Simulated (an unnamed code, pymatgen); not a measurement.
## From a powder pattern to the unit cell

A single-phase powder gives the lines below with X-rays of λ = 0.5 Å. Its formula is V2CdSe4. Its calculated density is 5.03 g/cm³.

The pattern is calculated, not measured: kinematic powder X-ray diffraction, neutral independent atoms without anomalous dispersion, Lorentz-polarisation factor of an unpolarised beam without monochromator (pymatgen; isotropic B of 1.16 Å² (Cd), 1.34 Å² (Se) and 1.06 Å² (V)). Listed are lines of intensity 2 or more between 1° and 18°.

| 2θ (°) | I |
| --- | --- |
| 5.151 | 4.8 |
| 7.227 | 16.4 |
| 8.879 | 100.0 |
| 11.381 | 10.1 |
| 11.534 | 9.4 |
| 12.604 | 12.3 |
| 14.483 | 45.9 |
| 14.604 | 21.2 |
| 15.495 | 5.1 |
| 16.909 | 14.6 |
| 17.117 | 24.7 |

**Task.** Index the lines, give the cell and say what the absences tell of the space group.

The lines index on tetragonal axes, where 1/d² = (h² + k²)/a² + l²/c². Least squares over the listed lines gives 1/a² = 0.032309 and 1/c² = 0.031249 Å⁻².

| 2θ (°) | 1/d² obs | hkl | 1/d² calc |
| --- | --- | --- | --- |
| 5.151 | 0.03231 | 100 | 0.03231 |
| 7.227 | 0.06356 | 101 | 0.06356 |
| 8.879 | 0.09587 | 111 | 0.09587 |
| 11.381 | 0.15731 | 102 | 0.15730 |
| 11.534 | 0.16155 | 210 | 0.16154 |
| 12.604 | 0.19279 | 211 | 0.19279 |
| 14.483 | 0.25422 | 202 | 0.25423 |
| 14.604 | 0.25847 | 220 | 0.25847 |
| 15.495 | 0.29077 | 300 | 0.29078 |
| 16.909 | 0.34586 | 113 | 0.34586 |
| 17.117 | 0.35435 | 311 | 0.35434 |

Cell: a = 5.5634 Å, c = 5.6570 Å; volume 175.1 Å³.

In the true structure no condition holds for general hkl: the lattice is primitive. The space group sets no further condition on zones or rows. Absences alone leave P4, P-4, P4/m, P422, P4mm, P-42m, P-4m2 and P4/mmm; intensities must choose among them. The listed lines don't settle it: they also obey conditions that the true group lacks (for one, 00l: l=4n), since the lines that break them are weak, overlapped or out of range. Groups such as P4_1, P4_3, P4_122, P4_322, P4_2, P4_2/m and P4_222, each with conditions of its own, can't be excluded from this list.

Z = ρV/(1.6605 M) = 5.03 × 175.1/(1.6605 × 530.13) = 1.00, so Z = 1.

The pattern was computed from this structure, V₂CdSe₄, P-42m (no. 111):

```csv
site,atom,x,y,z
1a,Cd,0,0,0
4n,Se,0.7234,0.7234,0.2606
2f,V,0,1/2,1/2
```

A made-up structure: cell and coordinates come from a PBEsol relaxation of a made-up starting structure.

Run times and hardware (V2CdSe4), all on 4 threads of Arm Neoverse V1, shared host:

| program | run | level | atoms | k-mesh | cutoff | wall time |
| --- | --- | --- | --- | --- | --- | --- |
| pymatgen | X-ray powder pattern | – | – | – | – | 1.3 s |
| unnamed code | cell relaxation | PBEsol, spin-polarised | 7 | 5×5×5 | 420 eV | 1.8 min |

[Logs are printed without paths, hosts, clocks, repeated set-up lines and the standing remarks that a program may print on its own settings, such as how far it seeks lower states.]

[A formula made up here can match a known compound.]
